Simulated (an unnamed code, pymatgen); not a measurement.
# Powder pattern of CaMg6Sc

```
sample
1.0
    9.3815608200     0.0000000000     0.0000000000
    0.0000000000     9.3875526600     0.0000000000
    0.0000000000     0.0000000000     4.5201943300
Sc Ca Mg
2 2 12
Direct
0.00000000 0.00000000 0.50000000
0.50000000 0.50000000 0.50000000
0.50000000 0.00000000 0.50000000
0.00000000 0.50000000 0.50000000
0.76265000 0.00000000 0.00000000
0.23735000 0.00000000 0.00000000
0.50000000 0.73733000 0.00000000
0.50000000 0.26267000 0.00000000
0.25000000 0.75000000 0.50000000
0.25000000 0.25000000 0.50000000
0.26265000 0.50000000 0.00000000
0.73735000 0.50000000 0.00000000
0.00000000 0.23733000 0.00000000
0.00000000 0.76267000 0.00000000
0.75000000 0.25000000 0.50000000
0.75000000 0.75000000 0.50000000
```

A made-up structure: cell and coordinates come from a r2SCAN relaxation of a made-up starting structure.

Predict the lines for X-rays of λ = 0.9998 Å, 1° to 25° (lines of intensity 1 or more), with no thermal factor.

| 2θ (°) | d (Å) | I | hkl |
| --- | --- | --- | --- |
| 12.228 | 4.6938 | 2.5 | 020 |
| 12.235 | 4.6908 | 2.5 | 200 |
| 12.699 | 4.5202 | 2.2 | 001 |
| 17.331 | 3.3179 | 2.2 | 220 |
| 17.664 | 3.2559 | 1.9 | 021 |
| 17.669 | 3.2549 | 1.9 | 201 |
| 21.544 | 2.6747 | 100.0 | 221 |
| 24.597 | 2.3469 | 17.1 | 040 |
| 24.613 | 2.3454 | 17.1 | 400 |

The strongest lines are 221 at 21.54°, 040 at 24.60° and 400 at 24.61°. Calculated with pymatgen: kinematic powder X-ray diffraction, neutral independent atoms without anomalous dispersion, Lorentz-polarisation factor of an unpolarised beam without monochromator.

Intensity goes as |F|² × multiplicity × Lorentz-polarisation factor, with F = Σ f exp(−B s²) × Σ exp 2πi(hx + ky + lz) over the elements, s = sin θ/λ (f in electrons):

| hkl | s (Å⁻¹) | Sc: f·T × phase sum | Ca: f·T × phase sum | Mg: f·T × phase sum | abs F | m | LP | I |
| --- | --- | --- | --- | --- | --- | --- | --- | --- |
| 221 | 0.187 | 15.52 × (-2.00) | 14.66 × (-2.00) | 8.93 × (-11.90) | 166.6 | 8 | 54.4 | 100.0 |
| 220 | 0.151 | 16.64 × (2.00) | 15.72 × (2.00) | 9.50 × (-3.90) | 27.7 | 4 | 85.2 | 2.2 |
| 001 | 0.111 | 17.98 × (-2.00) | 16.97 × (-2.00) | 10.25 × (4.00) | 28.9 | 2 | 160.6 | 2.2 |

For 221, |F| is 99 % of what all atoms in phase would give; for 220 it is 15 %.

Q: Which lines appear with neutrons of λ = 2.52 Å between 10° and 80°, and how strong are they (the 25 strongest lines; isotropic B of 1.43 Å² (Sc), 1.23 Å² (Ca) and 1.46 Å² (Mg))?

| 2θ (°) | d (Å) | I | hkl |
| --- | --- | --- | --- |
| 21.891 | 6.6359 | 10.8 | 110 |
| 31.143 | 4.6938 | 1.3 | 020 |
| 31.163 | 4.6908 | 1.3 | 200 |
| 32.371 | 4.5202 | 1.1 | 001 |
| 39.422 | 3.7358 | 2.8 | 111 |
| 44.637 | 3.3179 | 1.4 | 220 |
| 45.535 | 3.2559 | 1.1 | 021 |
| 45.550 | 3.2549 | 1.1 | 201 |
| 50.234 | 2.9684 | 0.9 | 130 |
| 50.262 | 2.9669 | 0.9 | 310 |
| 56.209 | 2.6747 | 100.0 | 221 |
| 61.037 | 2.4812 | 3.1 | 131 |
| 61.061 | 2.4803 | 3.1 | 311 |
| 64.943 | 2.3469 | 19.3 | 040 |
| 64.990 | 2.3454 | 19.3 | 400 |
| 67.766 | 2.2601 | 18.4 | 002 |
| 69.449 | 2.2120 | 0.1 | 330 |
| 72.165 | 2.1394 | 2.4 | 112 |
| 73.787 | 2.0989 | 0.5 | 240 |
| 73.820 | 2.0980 | 0.5 | 420 |
| 74.448 | 2.0829 | 0.6 | 041 |
| 74.492 | 2.0818 | 0.6 | 401 |
| 76.451 | 2.0363 | 0.5 | 022 |
| 76.462 | 2.0361 | 0.5 | 202 |
| 78.718 | 1.9868 | 3.8 | 331 |

The strongest lines are 221 at 56.21°, 040 at 64.94° and 400 at 64.99°. These are simulated lines (pymatgen; kinematic powder neutron diffraction, constant wavelength, bound coherent scattering lengths of natural elements, Lorentz factor 1/(sin² θ cos θ), nuclear scattering alone).

Intensity goes as |F|² × multiplicity × Lorentz factor, with F = Σ b exp(−B s²) × Σ exp 2πi(hx + ky + lz) over the elements, s = sin θ/λ (b in fm):

| hkl | s (Å⁻¹) | Sc: b·T × phase sum | Ca: b·T × phase sum | Mg: b·T × phase sum | abs F | m | L | I |
| --- | --- | --- | --- | --- | --- | --- | --- | --- |
| 221 | 0.187 | 11.69 × (-2.00) | 4.50 × (-2.00) | 5.11 × (-11.90) | 93.2 | 8 | 5.1 | 100.0 |
| 220 | 0.151 | 11.90 × (2.00) | 4.57 × (2.00) | 5.20 × (-3.90) | 12.7 | 4 | 7.5 | 1.4 |
| 131 | 0.202 | 11.60 × (-2.00) | 4.47 × (2.00) | 5.07 × (-0.63) | 17.4 | 8 | 4.5 | 3.1 |

For 221, |F| is 99 % of what all atoms in phase would give; for 220 it is 13 %.

Scattering powers: Sc Z = 21, b = 12.29 fm, Ca Z = 20, b = 4.7 fm and Mg Z = 12, b = 5.375 fm.

Run times and hardware (CaMg6Sc), all on 4 threads of Arm Neoverse V2, shared host:

| program | run | level | atoms | k-mesh | cutoff | wall time |
| --- | --- | --- | --- | --- | --- | --- |
| pymatgen | X-ray powder pattern | – | – | – | – | 1.4 s |
| pymatgen | neutron powder pattern | – | – | – | – | 1.2 s |
| unnamed code | cell relaxation | r2SCAN | 8 | 5×5×5 | 500 eV | 4.1 min |

[Logs are printed without paths, hosts, clocks, repeated set-up lines and the standing remarks that a program may print on its own settings, such as how far it seeks lower states.]

[A formula made up here can match a known compound.]
